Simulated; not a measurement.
# GeH/GeH (chair bilayer): band gap by G0W0 on PBEsol

Aim: the quasiparticle gap of GeH/GeH (chair bilayer), starting from PBEsol.

Program: an electronic-structure code. Level of theory: PBEsol, then G0W0 on it, plane waves, PAW. Results are calculated unless marked as measured.

## (1) Set-up

The cell holds 8 atoms: 4 Ge and 4 H. Its edges and angles: a = 4.003 Å, b = 4.003 Å, c = 39.800 Å, α = 90.0°, β = 90.0°, γ = 120.0°. Regions: layer 1 (GeH), 4 atoms (2 Ge and 2 H); layer 2 (GeH), 4 atoms (2 Ge and 2 H). Vacuum lies along c.

The structure was relaxed with PBEsol-D3(BJ). The runs that relaxed it are not among those shown. The Coulomb interaction is cut off across the vacuum.

## (2) Bands along the symmetry lines

Levels along a band path, at the cheap level, show where the edges lie and whether the meshes to come will hold them.

This step: DFT, PBEsol, plane waves, PAW; PAW set soft_1.

File input.yaml:

```yaml
crystal:
  lattice:
    - [4.0028251011, 0.0, 0.0]
    - [-2.0014125505, 3.4665482244, 0.0]
    - [0.0, 0.0, 39.8]
  atoms:
    - { symbol: Ge, position: [0.3333333333, 0.6666666667, 0.4530991326] }
    - { symbol: Ge, position: [0.6666666667, 0.3333333333, 0.434800514] }
    - { symbol: H, position: [0.3333333333, 0.6666666667, 0.4918624217] }
    - { symbol: H, position: [0.6666666667, 0.3333333333, 0.3959434081] }
    - { symbol: Ge, position: [0.3333333333, 0.6666666667, 0.5651946197] }
    - { symbol: Ge, position: [0.0, 0.0, 0.5468925416] }
    - { symbol: H, position: [0.3333333333, 0.6666666667, 0.6040565919] }
    - { symbol: H, position: [0.0, 0.0, 0.5080985572] }
  periodic: [true, true, false]
kpoints:
  mp_grid: { grid: [6, 6, 1] }
  band_path:
    path:
      - [0, 0, 0]
      - [0.5, 0, 0]
      - [0.3333333333333, 0.3333333333333, 0]
      - [0, 0, 0]
    npoints: 10
hamiltonian:
  xc: pbesol
  pseudopotentials: { kind: paw, paw: { folder: soft_1 }, xc_functional: pbe }
scf:
  occupations: { method: fermi_dirac, width: 0.02 }
  n_extra_bands: 6
output:
  eigenvalues: true
  write_density: true
  write_potential: true
  elf: true
  volumetric_format: npy
```

Launch:

```bash
$ dft run input.yaml --threads 4 --pin off --max-ram 17510MiB --backend cpu --events-out ev --progress --plain --runs-dir out
```

Numbers of over 12 decimals in the logs are rounded to 6 here.

The program printed:

```text
scf.n_extra_bands = 6 over 30 filled bands (N_el = 60.0): the run solves 36 bands
Engine: dft, aarch64-unknown-linux-gnu
Pseudopotentials: kind: paw
Pseudopotential: Ge, paw, valence charge 14, recommended cutoff 420 eV (normal), soft_1/Ge.paw
Pseudopotential: H, paw, valence charge 1, recommended cutoff 420 eV (normal), soft_1/H.paw
Functional definition: PBEsol
  exchange = pbesol_x
  correlation = pbesol_c
Crystal: 8 atoms, lattice volume = 552.264 Å³
Basis set: ecut = 420 eV, 10897 PW (Γ)
Bands: 36, of which v1, the nominal top of the filled ones, is band 30 counted from 1 (29 counted from 0)
Symmetry: 6 space group operations
Space group: P3m1 (ITA 156), of the structure as read, at distance tolerance 8.2e-5 Å
k-points: 7 of 36 (time reversal used)
Non-local potential: Ge, projectors of the file, l = 0: 2, l = 1: 2, l = 2: 3, l = 3: 1
Non-local potential: H, projectors of the file, l = 0: 2, l = 1: 1
PAW form: soft (Blöchl's): semilocal exchange-correlation on the pseudo side does not see the compensation charge
PAW frozen core: Ge, regenerated for the run's functional, and the local potential with it (the file was generated under x = pbe(κ = 0.804, μ = 0.219515), c = pbe(β = 0.066725))
PAW one-centre angular grid: Ge, 590 points (default); XC on 64 Gauss nodes
PAW one-centre angular grid: H, 110 points (default); XC on 64 Gauss nodes
Initial density: superposition of atomic densities (neutral atoms: chi_scale 0, normalization atom)
Initial wavefunctions: pseudopotential atomic-orbital guess
Functional: x = pbesol(κ = 0.804, μ = 0.123457), c = pbesol(β = 0.046)
SCF iter   1: F=—  HF=-17076.490907 eV  |F-HF|=—  |Δ(HF+E_count)|=         —  Δρ=2.64e-2  dr2=3.20e0  ethr=3.10e-3  ⟨swp⟩=10.7  Hψ=1330  notcnv=0
preconditioner: auto → Resta (q_TF=auto, 1.885 Å⁻¹)  ε∞=1.3  [insulator: Δε(μ)=1.165 eV  Ē_g=21.539 eV  σ=0.020 eV  W_gap=1.00  n_scr=64 (ndim 8)  ℏωp=12.2 eV  f_vac=0.737  D(μ)=0.00/eV (n_scr^D=0)  ε∞_Penn≈1.3  vacuum switching on, ρ_ref=3.4e-2 e/Å³]
SCF iter   2: F=—  HF=-17075.715987 eV  |F-HF|=—  |Δ(HF+E_count)|=   7.75e-1  Δρ=1.11e-2  dr2=5.91e-1  ethr=3.10e-3  ⟨swp⟩=3.3  Hψ=411  notcnv=0  defer=10
SCF iter   3: F=—  HF=-17075.652562 eV  |F-HF|=—  |Δ(HF+E_count)|=   6.34e-2  Δρ=3.44e-3  dr2=4.19e-1  ethr=9.84e-4  ⟨swp⟩=4.0  Hψ=429  notcnv=0  defer=10
SCF iter   4: F=—  HF=-17075.572566 eV  |F-HF|=—  |Δ(HF+E_count)|=   8.00e-2  Δρ=1.10e-3  dr2=5.62e-3  ethr=6.99e-4  ⟨swp⟩=4.3  Hψ=402  notcnv=0  defer=10
SCF iter   5: F=—  HF=-17075.572362 eV  |F-HF|=—  |Δ(HF+E_count)|=   2.04e-4  Δρ=3.50e-4  dr2=5.91e-4  ethr=9.36e-6  ⟨swp⟩=3.3  Hψ=435  notcnv=0  defer=10
SCF iter   6: F=—  HF=-17075.572616 eV  |F-HF|=—  |Δ(HF+E_count)|=   2.53e-4  Δρ=1.67e-4  dr2=1.09e-3  ethr=9.85e-7  ⟨swp⟩=3.3  Hψ=503  notcnv=0  defer=10
SCF iter   7: F=—  HF=-17075.572450 eV  |F-HF|=—  |Δ(HF+E_count)|=   1.65e-4  Δρ=4.43e-5  dr2=8.50e-6  ethr=9.85e-7  ⟨swp⟩=2.6  Hψ=328  notcnv=0  defer=10
SCF iter   8: F=—  HF=-17075.572467 eV  |F-HF|=—  |Δ(HF+E_count)|=   1.69e-5  Δρ=1.19e-5  dr2=8.15e-7  ethr=1.42e-8  ⟨swp⟩=3.7  Hψ=564  notcnv=0  defer=10
SCF iter   9: F=-17075.572467 eV  HF=-17075.572467 eV  |F-HF|=5.17e-8  |Δ(HF+E_count)|=   2.33e-7  Δρ=3.94e-6  dr2=6.70e-8  ethr=1.67e-10  ⟨swp⟩=15.4  Hψ=1224  notcnv=0
SCF 1 converged in 9 iterations: F = -17075.572467 eV  dr2 = 6.70e-8
  greatest PAW one-centre occupation: 0.998 electrons in one spin orbital (limit 2), on the Ge atom at site 5 (counted from 0), in its partial waves of l = 2
NSCF: frozen V_eff on 31 k-points
WARN: The output density's exchange-correlation potential varies sharply where the density is thin. Do not read a vacuum level from v_tot or v_xc, or from such a field of the output density. On a cell that repeats whose density bears no net charge and no dipole along the vacuum's axis use v_es (v_loc + v_h of the components); under efield.dipole_correction with no amplitude use v_es + v_field, which holds any externa [...]
SCF converged after 9 iterations
Free energy (F): -17075.572467 eV
Harris-Foulkes:  -17075.572467 eV  (|F-HF|=5.17e-8)
Internal energy: -17075.572467 eV  (E = F + TS)
E sigma→0 (E₀):  -17075.572467 eV
Fermi energy:    -4.281980 eV
--- Per-component energies (eV) ---
  E_band       = -1346.373528
  E_kinetic    = 423.041933
  E_local      = -180285.048740  (includes V_loc(G=0)·N_el)
  E_nonlocal   = 884.015972
  E_hartree    = 89556.326587
  E_xc         = -317.328605
  E_vxc        = -303.588343  (∫ρ·V_xc dr)
  E_paw        = -7896.195708  (= ΣΔE_a)
  E_vpaw       = -1177.448541  (= ΣTr[D̂ρ^β])
  E_aug_tail   = -0.003552  (compensation charges beyond the density's cutoff)
  E_ewald      = 80555.947895
  E_core_change = 3.671751  (= ΣΔE_core)
  E_smearing   = -0.000000  (= −TS)
  E_closure    = 0.000000  (closes the sum)
  Σ components = -17075.572467   (vs F -17075.572467, Δ=0.00e0)
--- Band table (eV; the first three rows and the last of 7) ---
  k-point 0: bands = [... 26 lower, -4.9259, -4.9259, -4.8311, -4.8311, -3.7469, -3.4376, -1.1183 (-1.1183°), -0.7862, ... 2 higher]
  k-point 1: bands = [... 26 lower, -6.9296, -6.3414, -5.4858, -5.3625, -2.4288, -2.3149, -1.1510 (-1.1510°), -0.5977 (-0.5978°), ... 2 higher]
  k-point 2: bands = [... 26 lower, -7.5319, -7.1765, -6.2418, -6.1040, -2.9395, -2.6320, -1.2350, -0.3353 (-0.3353°), ... 2 higher]
  k-point 6: bands = [... 26 lower, -8.3435, -7.8988, -7.7495, -7.5160, -1.2685, -1.0952, -0.8999, 0.2969, ... 2 higher]
  ° read free of the cell's end (the report's vacuum.weakly_bound_levels)
```

Run time: 12 s. Hardware: 4 threads of Arm Neoverse V1, shared host; peak memory 0.98 GiB; 45 s of CPU time.

Reading the cycles: dr2 is the Hartree energy of the density residual (eV), the measure of convergence; HF is the Harris–Foulkes estimate of the energy, which meets the free energy F at convergence.

This step gave:

```
filled bands                    : 30
gap                             : 1.084 eV
valence top at                  : Γ
conduction bottom at            : Γ
least direct gap                : 1.084 eV
cell height                     : 39.8 Å
thickness between outer atoms   : 8.283 Å
ionisation potential (top face) : 4.800 eV
electron affinity (top face)    : 3.716 eV
```

The gap is direct, at Γ.

Electronic bands along the path, in eV, zero at the top of the highest nominally filled band:

| point | band 27 | band 28 | band 29 | band 30 | band 31 | band 32 | band 33 | band 34 |
| --- | --- | --- | --- | --- | --- | --- | --- | --- |
| Γ | -0.09 | -0.09 | 0.00 | 0.00 | 1.08 | 1.39 | 3.71 | 4.04 |
| halfway | -2.61 | -1.98 | -1.07 | -0.94 | 2.16 | 2.39 | 3.76 | 4.57 |
| M | -2.87 | -2.62 | -1.70 | -1.56 | 1.74 | 1.96 | 3.33 | 3.98 |
| halfway | -2.94 | -2.89 | -2.55 | -2.38 | 3.26 | 3.42 | 3.84 | 3.94 |
| K | -3.51 | -3.07 | -2.92 | -2.68 | 3.56 | 3.74 | 3.93 | 5.13 |
| halfway | -2.69 | -2.31 | -1.74 | -1.52 | 3.65 | 3.68 | 3.73 | 3.85 |
| Γ | -0.09 | -0.09 | 0.00 | 0.00 | 1.08 | 1.39 | 3.71 | 4.04 |

Electrostatic potential energy in the ca plane at fractional y = 0.667, with atoms of Ge and H within 0.2 Å of it. With pseudopotentials it is smooth inside the atoms' cores, unlike the true potential.

Values in eV, 6 rows by 16 columns, each cell a mean:
```
  0   0   0   0   0   0   0  -1  -5  -5  -1  -1  -2  -6  -3  -1
  0   0   0   0   0   0   0  -1  -4  -5  -2  -1  -2  -6  -3  -1
  0   0   0   0   0   0   0   0  -4 -16  -8  -2  -2 -10 -15  -3
  0   0   0   0   0   0   0   0  -8 -24 -21 -15  -2 -20 -24 -18
  0   0   0   0   0   0   0   0  -7 -25 -18 -10  -2 -18 -24 -13
  0   0   0   0   0   0   0   0  -3 -10  -5  -1  -2  -7  -9  -2
```
Columns run along c (16.0 Å, from fractional 0.21 to 0.62 of the cell; values clipped at the 3rd and 97th percentile), rows up along a (4.0 Å). Atoms in or near the plane, at fractional coordinates: Ge at (0.45, 0.33), H at (0.49, 0.33), Ge at (0.57, 0.33), H at (0.60, 0.33).

ELF in the ca plane at fractional y = 0.667, with atoms of Ge and H within 0.2 Å of it. It is the smooth field of the valence electrons, not physical close to the nuclei.

Ten even steps from '0' (0.00 × 1e-1) to '9' (9.98 × 1e-1), each cell a mean:
```
00000000000000001355432345541000122345542100
00000000000000002467533344431000232334432000
00000000000000001355432345541000122345542100
00000000000000000122212466643110001356653223
00000000000000000000002466544454101356544468
00000000000000000000002454234799601354323699
00000000000000000000002442213899911343222799
00000000000000000000002442323899921343222799
00000000000000000000002443224799611344223699
00000000000000000000002465444565101356544578
00000000000000000011112466653210001356653223
```
Columns run along c (16.0 Å, from fractional 0.21 to 0.62 of the cell), rows up along a (4.0 Å). Atoms in or near the plane, at fractional coordinates: Ge at (0.45, 0.33), H at (0.49, 0.33), Ge at (0.57, 0.33), H at (0.60, 0.33).

## (3) G0W0 on the 6×6×1 mesh

Now the one-shot GW correction: screening in the RPA, then the self-energy of the levels asked for. This step takes PAW set soft_1 files.

This step: G0W0 on PBEsol, plane waves, PAW; PAW set soft_1.

input.yaml, the sections that differ from step 2:

```yaml
kpoints:
  mp_grid: { grid: [6, 6, 1] }
scf:
  occupations: { method: fixed }
  convergence: { dr2_threshold: 1.0e-10 }
gw:
  n_empty_bands: 511
  ecut_chi: 55.0
  qp_bands: [v2, c2]
  qp_kpoints: band_edges
  screening: { model: contour_deformation }
# crystal, hamiltonian: as in step 2
# output: removed
```

The program printed:

```text
[...]
Crystal: 8 atoms, lattice volume = 552.264 Å³
Basis set: ecut = 420 eV, 10897 PW (Γ)
Bands: 38, of which v1, the nominal top of the filled ones, is band 30 counted from 1 (29 counted from 0)
Symmetry: 6 space group operations
[...]
k-points: 7 of 36 (time reversal used)
[...]
SCF iter   1: F=—  HF=-17076.487722 eV  |F-HF|=—  |Δ(HF+E_count)|=         —  Δρ=2.63e-2  dr2=3.18e0  ethr=3.10e-3  ⟨swp⟩=6.4  Hψ=1038  notcnv=0  defer=38
[...]
SCF iter  12: F=-17075.572467 eV  HF=-17075.572467 eV  |F-HF|=2.58e-10  |Δ(HF+E_count)|=  2.91e-10  Δρ=7.30e-8  dr2=3.80e-11  ethr=1.00e-12  ⟨swp⟩=20.6  Hψ=1517  notcnv=0
SCF 1 converged in 12 iterations: F = -17075.572467 eV  dr2 = 3.80e-11
[...]
NSCF: frozen V_eff on 7 k-points
G₀W₀ screening: q 1/7
[... further progress lines ...]
SCF converged after 12 iterations
Free energy (F): -17075.572467 eV
[...]
Internal energy: -17075.572467 eV  (E = F + TS)
E sigma→0 (E₀):  -17075.572467 eV
Fermi energy:    -4.831066 eV
[...]
--- Band table (eV; the first three rows and the last of 7) ---
  k-point 0: bands = [... 26 lower, -4.9259, -4.9259, -4.8311, -4.8311, -3.7469, -3.4376, -1.1183 (-1.1183°), -0.7862, ... 4 higher]
  k-point 1: bands = [... 26 lower, -6.9296, -6.3414, -5.4858, -5.3625, -2.4288, -2.3149, -1.1510 (-1.1510°), -0.5977 (-0.5977°), ... 4 higher]
  k-point 2: bands = [... 26 lower, -7.5319, -7.1765, -6.2418, -6.1040, -2.9394, -2.6320, -1.2350, -0.3352 (-0.3352°), ... 4 higher]
  k-point 6: bands = [... 26 lower, -8.3435, -7.8988, -7.7495, -7.5159, -1.2684, -1.0952, -0.8999, 0.2969, ... 4 higher]
  ° read free of the cell's end (the report's vacuum.weakly_bound_levels)
--- G₀W₀: contour deformation, 6 samples at zero and on the imaginary axis and 2 off it, 36 q-points, 511 empty bands' worth ---
  eigenvalues of the whole cell's RPA ε∞ on this k-mesh (on a slab, of 1 + 4πα/V) = 1.1780, 5.8045, 5.8045; static W/v taken at q = 0 is 0.378523
  gw.qp_kpoints: band_edges: 4 of 7 stored k-points solved, in 1 pass; an edge of the gap read off the rows below is read off those points alone
    valence top: of the k-points left out ik 4 came nearest to being solved in a further pass, in band 30 (counted from 1, as in the quasiparticle table): it holds the edge there only if its correction is more favourable than any solved in that band by at least 1.519 eV; those differ by 0.100 eV
    conduction bottom: of the k-points left out ik 5 came nearest to being solved in a further pass, in band 31 (counted from 1, as in the quasiparticle table): it holds the edge there only if its correction is more favourable than any solved in that band by at least 1.983 eV; those differ by 0.210 eV
    ik  band        ε_KS         Σx   Σc(E_QP)       V_xc       Z   E_QP_lin       E_QP  E_QP is
     0    29     -4.8311   -15.4773     1.0581   -14.1647  0.7181    -5.0896    -5.0855  root
     0    30     -4.8311   -15.4773     1.0581   -14.1647  0.7181    -5.0896    -5.0855  root
     0    31     -3.7469   -10.7969    -3.1063   -14.6237  0.7273    -2.9759    -3.0265  root
     0    32     -3.4376   -10.1828    -3.1003   -13.9075  0.7217    -2.7761    -2.8132  root
     1    29     -5.4858   -15.1717     1.2313   -13.6446  0.7121    -5.7873    -5.7815  root
     1    30     -5.3625   -15.2688     1.2060   -13.7757  0.7137    -5.6548    -5.6495  root
     1    31     -2.4288    -9.0543    -3.4465   -13.1030  0.7210    -1.7962    -1.8266  root
     1    32     -2.3149    -8.7086    -3.4423   -12.7151  0.7206    -1.7239    -1.7507  root
     2    29     -6.2418   -15.1125     1.5498   -13.2157  0.7039    -6.5972    -6.5887  root
     2    30     -6.1040   -15.2180     1.5154   -13.3656  0.7062    -6.4487    -6.4410  root
     2    31     -2.9394    -7.9973    -3.3925   -11.9008  0.7275    -2.4092    -2.4285  root
     2    32     -2.6320    -8.0387    -3.4473   -11.9769  0.7219    -2.1210    -2.1410  root
     3    29     -6.5337   -15.1191     1.6785   -13.0763  0.7014    -6.9080    -6.8980  root
     3    30     -6.3930   -15.2246     1.6419   -13.2282  0.7035    -6.7564    -6.7476  root
     3    31     -3.0916    -8.1974    -3.3694   -12.0797  0.7267    -2.5591    -2.5787  root
     3    32     -2.8704    -7.8603    -3.4025   -11.7275  0.7247    -2.3891    -2.4057  root
```

It took 9.6 min on 4 threads; peak memory 7.1 GiB.

Numbers from this step:

```
bands summed                                 : 541
plane waves in the screening matrix          : 559
q-points in the mesh                         : 36
G0W0 gap on the mesh                         : 2.059 eV
k of the valence top                         : 0, 0, 0
k of the conduction bottom                   : 0, 0, 0
starting gap on the mesh                     : 1.084 eV
Z at the valence top                         : 0.7181
Z at the conduction bottom                   : 0.7273
least direct G0W0 gap on the computed points : 2.059 eV
```

The gap on the mesh goes from 1.08 eV to 2.06 eV, a correction of +0.97 eV. Between the two edge states, bare exchange in place of the xc potential would open the gap by 5.14 eV, and correlation takes back 4.16 eV.

Limits: finite bands, cutoff and mesh; coarse mesh for a sheet; no spin-orbit coupling. v1 is the top filled band, c1 the lowest empty one. The levels before and after the correction (eV, zero at the valence-band top of each column):

|  | conduction bottom | valence top |
| --- | --- | --- |
| Kohn-Sham | 1.08 | 0.00 |
| G0W0 | 2.06 | 0.00 |

|  | level | occupation | energy (eV) |
| --- | --- | --- | --- |
| Kohn-Sham | Γ v2-v1 | 2 | 0.000 |
| Kohn-Sham | Γ c1 | 0 | 1.084 |
| Kohn-Sham | Γ c2 | 0 | 1.393 |
| G0W0 | Γ v2-v1 | 2 | 0.000 |
| G0W0 | Γ c1 | 0 | 2.059 |
| G0W0 | Γ c2 | 0 | 2.272 |

[end of part 1 of 2]

[Paths, hosts, dates, memory and timing lines, banners, echoed tables and standing remarks are left out of the program output.]

[Logs are printed without paths, hosts, clocks, repeated set-up lines and the standing remarks that a program may print on its own settings, such as how far it seeks lower states.]

[Runs of the session that timed out or met a known fault of the program may be left out.]

[Cells called generated may have been cut or substituted from an entry of the Crystallography Open Database or the Materials Project.]

[Hosts, paths, dates, database ids (printed as entryN), source tags and the programs' standing remarks are cut or masked in the printed files.]
